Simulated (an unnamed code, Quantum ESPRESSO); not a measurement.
## BaZrO3 (001), cubic perovskite: biaxial strain and the free axis

A thin film takes the in-plane lattice of its substrate and is free along the normal. How do the free axis and the stress follow the misfit? The strained cell has c along the film normal; unstrained it is a = 4.1806 Å, b = 4.1806 Å, c = 4.1806 Å, α = 90.00°, β = 90.00°, γ = 90.00°, with 5 atoms. The symmetry of the cell is held, so distortions that would lower it, which this phase may prefer, aren't tested.

Calculated with the unnamed code, PBEsol, PAW files of the set soft_1, cutoff 600 eV, Fermi–Dirac smearing 0.02 eV, k-mesh 7×7×7, no spin polarisation, no spin-orbit coupling.

Relaxed positions at 0 %:

```
atom       x       y       z
  Ba  0.0000  0.0000  0.0000
  Zr  0.5000  0.5000  0.5000
   O  0.5000  0.5000  0.0000
   O  0.5000  0.0000  0.5000
   O  0.0000  0.5000  0.5000
```

```csv
ε∥ (%),a (Å),c (Å),ε⊥ (%),"σ (GPa, tension positive)"
−3,4.0552,4.2510,1.682,−12.89
−1,4.1388,4.2026,0.525,−3.84
0,4.1806,4.1806,0.000,0.01
1,4.2225,4.1599,−0.497,3.45
2,4.2643,4.1404,−0.962,6.53
3,4.3061,4.1222,−1.397,9.29
```

**Question.** A film of this kind shows the reflection with d = c/4 at 2θ = 93.621° (Cu Kα1, λ = 1.5406 Å). What are its in-plane strain and stress?

Least squares with y = y0 + y1 ε + y2 ε² (ε in %) gives ε⊥ = −0.001 + (−0.5129) ε + (0.0160) ε² and σ = 0.00 + (3.687) ε + (−0.201) ε² GPa. The linear terms put the ratio of free to applied strain at −0.513 and the biaxial modulus at 369 GPa.

Bragg's law gives c = 4λ/(2 sin θ) = 4.2261 Å, so ε⊥ = 1.086 %. Solving the quadratic for the root near zero gives ε∥ = −2.00 % and σ = −8.16 GPa. The run was made at −2 % and its stress is −8.12 GPa.

For a cubic crystal strained in (001), ε⊥/ε∥ = −R with R = 2C12/C11, the modulus is C11 + C12 − 2C12²/C11 = C11(1 + R/2 − R²/2), so C11 = 328 GPa and C12 = 84 GPa.

The negative ε² term means that the crystal stiffens in compression and softens in tension.

The same fit over all rows at other levels or in other programs gives the strain ratio = −0.519 with PBEsol (Quantum ESPRESSO, GBRV).

Measured cost of this study's runs, whether or not they are used above (PBEsol, BaZrO3, 5 atoms, k-mesh 7×7×7), on shared hosts:

| program | run | cutoff | hardware | runs | wall time |
| --- | --- | --- | --- | --- | --- |
| unnamed code | cell relaxation | 600 eV | 4 threads of Arm Neoverse V2 | 1 | 3.4 s |
| unnamed code | cell relaxation and bands | 600 eV | 4 threads of Arm Neoverse V2 | 7 | 5.7 to 8.6 s each |

[Logs are printed without paths, hosts, clocks, repeated set-up lines and the standing remarks that a program may print on its own settings, such as how far it seeks lower states.]

[This study's Quantum ESPRESSO runs used version 7.5.]
